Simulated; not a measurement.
## BaTiO3 (P4mm): the dielectric response by several routes

How strongly does BaTiO3 (P4mm) screen? Routes: perturbation theory, a sum over states and the RPA step of G0W0.

Calculated with an electronic-structure code; linear response on r2SCAN, plane waves, PAW.

The database entry behind the starting cell differs from later determinations by our own check (c/a about 0.6 % short), so it need not match the best structure at ambient conditions.

## Step 1: Set-up

Symmetry: P4mm, No. 99, tetragonal system. Conventional cell: a = 4.000 Å, b = 4.000 Å, c = 4.018 Å, α = 90.00°, β = 90.00°, γ = 90.00°. Nearest to Ba lie 12 O at 2.79 to 2.88 Å. Nearest to Ti lie 6 O at 1.89 to 2.13 Å. O has 2 Ti at 1.89 to 2.13 Å and 4 Ba at 2.83 Å nearest. O has 2 Ti at 2.00 Å and 4 Ba at 2.79 to 2.88 Å nearest. Farther neighbours and most contacts between anions are not listed.

The cell and positions come from the Crystallography Open Database and are kept as given unless a step says otherwise. Spin-orbit coupling is left out unless a step names it. The default PAW set here is soft_2. Its files were made with PBE.

## Step 2: Response to a homogeneous field

The response to a uniform field gives ε∞, a yardstick for the screening that GW builds on its mesh.

This step: dielectric response by perturbation theory, r2SCAN, plane waves, PAW.

Input file input.yaml:

```yaml
crystal:
  lattice:
    - [3.9998, 0.0, 0.0]
    - [0.0, 3.9998, 0.0]
    - [0.0, 0.0, 4.018]
  atoms:
    - { symbol: Ba, position: [0.0, 0.0, 0.0] }
    - { symbol: Ti, position: [0.5, 0.5, 0.49] }
    - { symbol: O, position: [0.5, 0.5, 0.019] }
    - { symbol: O, position: [0.5, 0.0, 0.517] }
    - { symbol: O, position: [0.0, 0.5, 0.517] }
kpoints:
  mp_grid: { grid: [6, 6, 6] }
hamiltonian:
  xc: r2scan
scf:
  occupations: { method: fixed }
dielectric: {}
```

Run with:

```console
> dft run input.yaml --threads 2 --pin off --max-ram 92160MiB --backend cuda --events-out ev --progress --plain --runs-dir out --devices 1 --max-vram 13GiB  # rebuilt from the run's record
```

Numbers of over 12 decimals in the logs are rounded to 6 here.

What it wrote:

```text
GPUs: using 1 of 1 available (devices: 1).
Engine: dft, x86_64-unknown-linux-gnu
Pseudopotentials: kind: paw
Pseudopotential: Ba, paw, valence charge 10, recommended cutoff 500 eV (meta_gga), Ba.paw
Pseudopotential: Ti, paw, valence charge 12, recommended cutoff 500 eV (meta_gga), Ti.paw
Pseudopotential: O, paw, valence charge 6, recommended cutoff 500 eV (meta_gga), O.paw
Functional definition: r2SCAN
  parameter k0 = 0.174
  parameter k1 = 0.065
  parameter a1 = 4.9479
  exchange = r2scan_x(k0 = k0, k1 = k1, a1 = a1)
  correlation = r2scan_c
device memory: the entry about to start is reckoned to put 2.1 GiB on a device that reports 48.7 GiB free (of which the cap on the GPU budget leaves the run 13.0 GiB)
GPU FFT provider: cuFFT
GPU libraries: cuBLAS 13.8.2, cuFFT 12.4.0, cuSOLVER 12.3.4
Crystal: 5 atoms, lattice volume = 64.282 Å³
Basis set: ecut = 500 eV, 1647 PW (Γ), exchange–correlation on 120×120×120 points (64 copies of the dense FFT grid, shifted against one another)
Bands: 25, of which v1, the nominal top of the filled ones, is band 20 counted from 1 (19 counted from 0)
Symmetry: 8 space group operations
k-points: 80 of 216 (irreducible under 2 space group operations, time reversal used)
Non-local potential: Ba, projectors of the file, l = 0: 3, l = 1: 2, l = 2: 2, l = 3: 2
Non-local potential: Ti, projectors of the file, l = 0: 3, l = 1: 2, l = 2: 3, l = 3: 1
Non-local potential: O, projectors of the file, l = 0: 2, l = 1: 2, l = 2: 1
PAW form: soft (Blöchl's): semilocal exchange-correlation on the pseudo side does not see the compensation charge
PAW frozen core: Ba, regenerated for the run's functional (the file was generated under x = pbe(κ = 0.804, μ = 0.219515), c = pbe(β = 0.066725))
PAW frozen core: Ti, regenerated for the run's functional (the file was generated under x = pbe(κ = 0.804, μ = 0.219515), c = pbe(β = 0.066725))
PAW frozen core: O, regenerated for the run's functional (the file was generated under x = pbe(κ = 0.804, μ = 0.219515), c = pbe(β = 0.066725))
PAW one-centre angular grid: Ba, 302 points (default); XC on 160 Gauss nodes
PAW one-centre angular grid: Ti, 590 points (default); XC on 160 Gauss nodes
PAW one-centre angular grid: O, 302 points (default); XC on 160 Gauss nodes
Initial density: superposition of atomic densities (neutral atoms: chi_scale 0, normalization atom), corrected by the library's trained network
Initial wavefunctions: pseudopotential atomic-orbital guess
GPU buffer pool allocated for 27000 grid points (all kernels)
GPU transforms: local potential and band sums: pruned to the plane-wave sphere, on 30×30×30
Functional: x = r2scan, c = r2scan; τ floored in thin density (d = 2e-4 eV/Å³)
SCF iter   1: F=—  HF=-10183.709923 eV  |F-HF|=—  |Δ(HF+E_count)|=         —  Δρ=2.16e-2  dr2=3.78e-1  dr2_τ=2.40e-1  ethr=1.77e-3  ⟨swp⟩=4.7  Hψ=8562  notcnv=0  defer=151
preconditioner: auto → Resta (q_TF=auto, 2.521 Å⁻¹)  ε∞=5.1  [insulator: Δε(μ)=2.699 eV  Ē_g=12.963 eV  n_scr=18 (ndim 8)  ℏωp=26.2 eV  f_vac=0.000  ε∞_Penn≈5.1]
SCF iter   2: F=—  HF=-10183.814021 eV  |F-HF|=—  |Δ(HF+E_count)|=   1.04e-1  Δρ=1.12e-2  dr2=5.01e-2  dr2_τ=2.06e-2  ethr=9.45e-4  ⟨swp⟩=3.1  Hψ=4352  notcnv=0  defer=120
SCF iter   3: F=—  HF=-10183.807379 eV  |F-HF|=—  |Δ(HF+E_count)|=   6.64e-3  Δρ=3.65e-3  dr2=5.73e-3  dr2_τ=4.24e-4  ethr=1.25e-4  ⟨swp⟩=2.3  Hψ=2907  notcnv=0  defer=182
SCF iter   4: F=—  HF=-10183.806670 eV  |F-HF|=—  |Δ(HF+E_count)|=   7.09e-4  Δρ=1.50e-3  dr2=1.04e-3  dr2_τ=1.65e-4  ethr=1.43e-5  ⟨swp⟩=2.2  Hψ=3383  notcnv=0  defer=229
SCF iter   5: F=—  HF=-10183.806516 eV  |F-HF|=—  |Δ(HF+E_count)|=   1.54e-4  Δρ=3.36e-4  dr2=5.63e-5  dr2_τ=4.97e-6  ethr=2.60e-6  ⟨swp⟩=2.0  Hψ=2801  notcnv=0  defer=236
SCF iter   6: F=—  HF=-10183.806403 eV  |F-HF|=—  |Δ(HF+E_count)|=   1.13e-4  Δρ=1.66e-4  dr2=1.57e-5  dr2_τ=2.12e-6  ethr=1.41e-7  ⟨swp⟩=2.0  Hψ=3073  notcnv=0  defer=81
SCF iter   7: F=—  HF=-10183.806387 eV  |F-HF|=—  |Δ(HF+E_count)|=   1.69e-5  Δρ=5.29e-5  dr2=2.03e-6  dr2_τ=1.03e-7  ethr=3.92e-8  ⟨swp⟩=2.0  Hψ=2836  notcnv=0  defer=80
SCF iter   8: F=—  HF=-10183.806469 eV  |F-HF|=—  |Δ(HF+E_count)|=   8.24e-5  Δρ=1.68e-5  dr2=2.09e-7  dr2_τ=1.34e-8  ethr=5.08e-9  ⟨swp⟩=2.0  Hψ=2779  notcnv=0  defer=80
SCF iter   9: F=—  HF=-10183.806469 eV  |F-HF|=—  |Δ(HF+E_count)|=   2.61e-8  Δρ=4.15e-6  dr2=1.23e-8  dr2_τ=2.16e-10  ethr=5.22e-10  ⟨swp⟩=2.4  Hψ=2566  notcnv=0  defer=80
SCF iter  10: F=-10183.806469 eV  HF=-10183.806469 eV  |F-HF|=4.37e-11  |Δ(HF+E_count)|=   2.10e-9  Δρ=3.58e-7  dr2=8.08e-11  dr2_τ=2.96e-12  ethr=1.00e-12  ⟨swp⟩=7.1  Hψ=9853  notcnv=0
SCF 1 converged in 10 iterations: F = -10183.806469 eV  dr2 = 8.08e-11
  greatest PAW one-centre occupation: 0.999 electrons in one spin orbital (limit 2), on the Ti atom at site 1 (counted from 0), in its partial waves of l = 0
the response reads at least the filled bands of the reference SCF and the lowest empty band at each k-point, and that SCF's band table does not vouch for those bands. The notice of the band table in this run's record says why
device memory: the entry about to start is reckoned to put 0.1 GiB (of the 0.1 GiB reckoned in all, the device holds 0.1 GiB already) on a device that reports 48.6 GiB free (of which the cap on the GPU budget leaves the run 13.0 GiB)
device memory: the entry about to start is reckoned to put 2.3 GiB (of the 2.3 GiB reckoned in all, the device holds 0.1 GiB already) on a device that reports 48.6 GiB free (of which the cap on the GPU budget leaves the run 12.9 GiB)
DFPT response loops at Γ: preconditioner auto → none (the input reference at scf.mixing.eps_inf says where Resta's filter doesn't serve); β = 0.50; Broyden in place of MSR1
── the response to a field inside a basis, on 6×6×6 k-points: an SCF that follows is theirs, and a resumed run solves both again ──
device memory: the entry about to start is reckoned to put 0.3 GiB on a device that reports 46.7 GiB free (of which the cap on the GPU budget leaves the run 12.9 GiB)
GPU FFT provider: cuFFT
GPU libraries: cuBLAS 13.8.2, cuFFT 12.4.0, cuSOLVER 12.3.4
Bands: 21, of which v1, the nominal top of the filled ones, is band 20 counted from 1 (19 counted from 0)
k-points: 18 of 216 (time reversal used)
Initial density: handed on by an earlier stage of this run
Initial wavefunctions: pseudopotential atomic-orbital guess (no wavefunctions were taken with the density)
GPU buffer pool allocated for 27000 grid points (all kernels)
GPU transforms: band sums: pruned to the plane-wave sphere, on 30×30×30
Eigensolver: Dense (18 Hₖ)
SCF iter   1: F=—  HF=-10183.793415 eV  |F-HF|=—  |Δ(HF+E_count)|=         —  Δρ=1.48e-4  dr2=3.41e-6  dr2_τ=4.84e-6  ethr=1.00e-1
preconditioner: auto → Resta (q_TF=auto, 2.521 Å⁻¹)  ε∞=6.4  [insulator: Δε(μ)=2.560 eV  Ē_g=11.229 eV  n_scr=18 (ndim 8)  ℏωp=26.2 eV  f_vac=0.000  ε∞_Penn≈6.4]
SCF iter   2: F=—  HF=-10183.793425 eV  |F-HF|=—  |Δ(HF+E_count)|=   9.14e-6  Δρ=7.70e-5  dr2=6.57e-7  dr2_τ=5.92e-7  ethr=8.52e-9
SCF iter   3: F=—  HF=-10183.793428 eV  |F-HF|=—  |Δ(HF+E_count)|=   3.30e-6  Δρ=3.44e-5  dr2=5.37e-7  dr2_τ=9.68e-8  ethr=1.64e-9
SCF iter   4: F=-10183.793428 eV  HF=-10183.793428 eV  |F-HF|=3.04e-9  |Δ(HF+E_count)|=   2.88e-7  Δρ=5.45e-6  dr2=1.54e-8  dr2_τ=1.56e-9  ethr=1.34e-9
SCF 1 converged in 4 iterations: F = -10183.793428 eV  dr2 = 1.54e-8
device memory: the entry about to start is reckoned to put 0.1 GiB on a device that reports 46.8 GiB free (of which the cap on the GPU budget leaves the run 12.9 GiB)
device memory: the entry about to start is reckoned to put 1.8 GiB on a device that reports 46.8 GiB free (of which the cap on the GPU budget leaves the run 12.9 GiB)
DFPT response loops at Γ: mixed as the last ones told, above
SCF converged after 10 iterations
Free energy (F): -10183.806469 eV
Harris-Foulkes:  -10183.806469 eV  (|F-HF|=4.37e-11)
Internal energy: -10183.806469 eV  (E = F + TS)
E sigma→0 (E₀):  -10183.806469 eV
Fermi energy:    9.992037 eV
--- Per-component energies (eV) ---
  E_band       = -175.262273
  E_kinetic    = 973.521532
  E_local      = -2099.784830  (includes V_loc(G=0)·N_el)
  E_nonlocal   = 199.427249
  E_hartree    = 819.889208
  E_xc         = -475.316664
  E_vxc        = -604.225480  (∫ρ·V_xc dr)
  E_paw        = -6784.889226  (= ΣΔE_a)
  E_vpaw       = -320.737767  (= ΣTr[D̂ρ^β])
  E_aug_tail   = 0.003065  (compensation charges beyond the density's cutoff)
  E_vtau       = 36.755453  (kinetic-family band-sum trace: ∫τ·v_τ [+ j·A + Jᵃ·Aᵃ] dr)
  E_ewald      = -2816.377938
  E_core_change = -0.278864  (= ΣΔE_core)
  E_smearing   = -0.000000  (= −TS)
  E_closure    = 0.000000  (closes the sum)
  Σ components = -10183.806469   (vs F -10183.806469, Δ=0.00e0)
--- Band table (eV; the first three rows and the last of 80) ---
  k-point 0: bands = [... 16 lower, 8.8055, 9.7105, 9.7360, 9.7360, 12.1780, 12.3807, 12.3807, 14.3031, ... 1 higher]
  k-point 1: bands = [... 16 lower, 8.6047, 9.1668, 9.6135, 9.6135, 12.2073, 12.8059, 12.8059, 14.3025, ... 1 higher]
  k-point 2: bands = [... 16 lower, 8.2498, 8.4046, 9.3972, 9.3972, 12.2673, 13.5574, 13.5574, 14.3030, ... 1 higher]
  k-point 79: bands = [... 16 lower, 7.6147, 9.9046, 9.9046, 9.9920, 14.5352, 14.5352, 14.5388, 17.2631, ... 1 higher]
--- Dielectric response (ions clamped): 3 representative field directions + reference, inside a basis on a mesh of 216 k-points (Σ response iterations 21) ---
  ε∞ (high-frequency dielectric tensor):
        5.931344     0.000000     0.000000
        0.000000     5.931344     0.000000
        0.000000     0.000000     5.604764
  Born effective charges Z* (e; rows j = field, columns β = displacement):
    site 0:
         2.72751    0.00000    0.00000
         0.00000    2.72751    0.00000
         0.00000    0.00000    2.77538
    site 1:
         7.02839    0.00000    0.00000
         0.00000    7.02839    0.00000
         0.00000    0.00000    6.42457
    site 2:
        -2.04493   -0.00000   -0.00000
        -0.00000   -2.04493    0.00000
        -0.00000   -0.00000   -5.13848
    site 3:
        -2.11473    0.00000   -0.00000
        -0.00000   -5.59624   -0.00000
        -0.00000   -0.00000   -2.03073
    site 4:
        -5.59624   -0.00000   -0.00000
        -0.00000   -2.11473   -0.00000
        -0.00000   -0.00000   -2.03073
  Z* charge neutrality: 1.343e-2 e pre-enforcement
  solved inside a basis spanned on kpoints, on 6×6×6 k-points, its susceptibility summed on 10×10×10: ε∞ is read to err by 2.3e-2, Z* by 5.8e-2 e (field_mesh: kpoints solves on kpoints); Z* is corrected for what the basis lacks
```

Run time: 34 s. Hardware: 1 × NVIDIA H100 80GB HBM3 (shared by 6 runs) with 2 threads of AMD EPYC 7R13 (Zen 3), shared host; peak memory 1.8 GiB.

Numbers from this step:

```yaml
stated_error_of_eps_infinity: 0.023
```

One over ε∞ averages 0.17, somewhat under the quarter of exact exchange in PBE0.

High-frequency dielectric tensor:

```
5.93 0.00 0.00
0.00 5.93 0.00
0.00 0.00 5.60
```

Born effective charge (e), principal values of the symmetric part by kind of site:

```
atom  atoms with these values    low  middle   high   mean
 Ba1                        1   2.73    2.73   2.78   2.74
 Ti2                        1   6.42    7.03   7.03   6.83
  O3                        1  -5.14   -2.04  -2.04  -3.08
  O4                        2  -5.60   -2.11  -2.03  -3.25
```

In full for O3:

```
-2.04  0.00  0.00
 0.00 -2.04  0.00
 0.00  0.00 -5.14
```

## Step 3: Independent-particle spectrum

The independent-particle spectrum shows where the oscillator strength lies, before excitons and local fields.

This step: independent-particle optics on r2SCAN, plane waves, PAW.

Edit input.yaml of step 2 so:

```diff
@@ -17,2 +17,4 @@
   occupations: { method: fixed }
-dielectric: {}
+  n_extra_bands: 44
+output:
+  optics: { e_range: [0, 25], de: 0.1, sigma: 0.2 }
```

What it wrote:

```text
[...]
GPUs: using 1 of 1 available (devices: 1).
[...]
GPU FFT provider: cuFFT
GPU libraries: cuBLAS 13.8.2, cuFFT 12.4.0, cuSOLVER 12.3.4
Crystal: 5 atoms, lattice volume = 64.282 Å³
Basis set: ecut = 500 eV, 1647 PW (Γ), exchange–correlation on 120×120×120 points (64 copies of the dense FFT grid, shifted against one another)
Bands: 64, of which v1, the nominal top of the filled ones, is band 20 counted from 1 (19 counted from 0)
Symmetry: 8 space group operations
[...]
k-points: 40 of 216 (time reversal used)
[...]
GPU buffer pool allocated for 27000 grid points (all kernels)
[...]
SCF iter   1: F=—  HF=-10183.709838 eV  |F-HF|=—  |Δ(HF+E_count)|=         —  Δρ=2.16e-2  dr2=3.79e-1  dr2_τ=2.41e-1  ethr=1.77e-3  ⟨swp⟩=4.0  Hψ=9544  notcnv=0  defer=1607
[...]
SCF iter  11: F=-10183.806469 eV  HF=-10183.806469 eV  |F-HF|=1.82e-12  |Δ(HF+E_count)|=  2.00e-11  Δρ=2.50e-8  dr2=3.65e-13  dr2_τ=3.65e-14  ethr=1.00e-12  ⟨swp⟩=14.6  Hψ=22099  notcnv=0
SCF 1 converged in 11 iterations: F = -10183.806469 eV  dr2 = 3.65e-13
[...]
Optics k sum: 0 of 40 k-points
Optics k sum: 2 of 40 k-points
[...]
Optics k sum: 40 of 40 k-points
[...]
SCF converged after 11 iterations
Free energy (F): -10183.806469 eV
[...]
Internal energy: -10183.806469 eV  (E = F + TS)
E sigma→0 (E₀):  -10183.806469 eV
Fermi energy:    9.992032 eV
[...]
--- Band table (eV; the first three rows and the last of 40) ---
  k-point 0: bands = [... 16 lower, 8.8055, 9.7105, 9.7360, 9.7360, 12.1780, 12.3807, 12.3807, 14.3031, ... 40 higher]
  k-point 1: bands = [... 16 lower, 8.6047, 9.1668, 9.6135, 9.6135, 12.2073, 12.8059, 12.8059, 14.3025, ... 40 higher]
  k-point 2: bands = [... 16 lower, 8.2498, 8.4046, 9.3972, 9.3972, 12.2673, 13.5574, 13.5574, 14.3030, ... 40 higher]
  k-point 39: bands = [... 16 lower, 7.6147, 9.9046, 9.9046, 9.9920, 14.5352, 14.5352, 14.5388, 17.2631, ... 40 higher]
```

Elapsed: 50 s, on 1 × NVIDIA H100 80GB HBM3 (shared by 6 runs) with 2 threads; peak memory 1.7 GiB.

This step gave:

```yaml
eps_infinity_without_local_fields_xx_yy_zz: 5.936, 5.936, 5.788
electrons_in_the_f_sum_xx_yy_zz: 29.09, 29.09, 29.14
bands_in_the_explicit_sum_the_static_value_is_completed_to_all_bands: 64
```

The sum gives ε∞ = 5.94 and 5.79 without local fields.

The ε₂ has structure finer than the step of the table below, so its rows give means over 1 eV, whole bins alone (the curve runs from 0 to 25 eV). Peaks (eV: height): xx=yy 4.5: 8.70, 7.5: 4.02, 9.5: 4.50, 19.4: 4.68; zz 4.6: 9.08, 7.6: 4.23, 9.2: 4.64, 19.4: 4.71.

Independent particles, no local fields, Gaussian width 0.2 eV. ε₂ against photon energy; means over each step:

```
photon energy (eV)   xx=yy       zz
                 1       0        0
                 2  0.0469  0.00436
                 3    2.29     1.18
                 4    6.26     5.87
                 5    5.46     6.07
                 6    2.67     3.03
                 7    3.40     3.59
                 8    3.34     3.55
                 9    3.97     4.19
                10    4.07     4.31
                11    3.97     3.80
                12    2.89     2.86
                13    1.93     1.95
                14   0.979    0.970
                15   0.629    0.612
                16   0.643    0.615
                17    1.40     1.36
                18    1.99     1.93
                19    4.01     4.03
                20    4.11     4.07
                21    2.21     2.17
                22    1.92     1.92
                23    1.35     1.39
                24   0.958    0.956
```

(Continued in part 2 of 2.)

[Paths, hosts, dates, memory and timing lines, banners, echoed tables and standing remarks are left out of the program output.]

[Logs are printed without paths, hosts, clocks, repeated set-up lines and the standing remarks that a program may print on its own settings, such as how far it seeks lower states.]

[Runs of the session that timed out or met a known fault of the program may be left out.]

[Cells called generated may have been cut or substituted from an entry of the Crystallography Open Database or the Materials Project.]

[Hosts, paths, dates, database ids (printed as entryN), source tags and the programs' standing remarks are cut or masked in the printed files.]
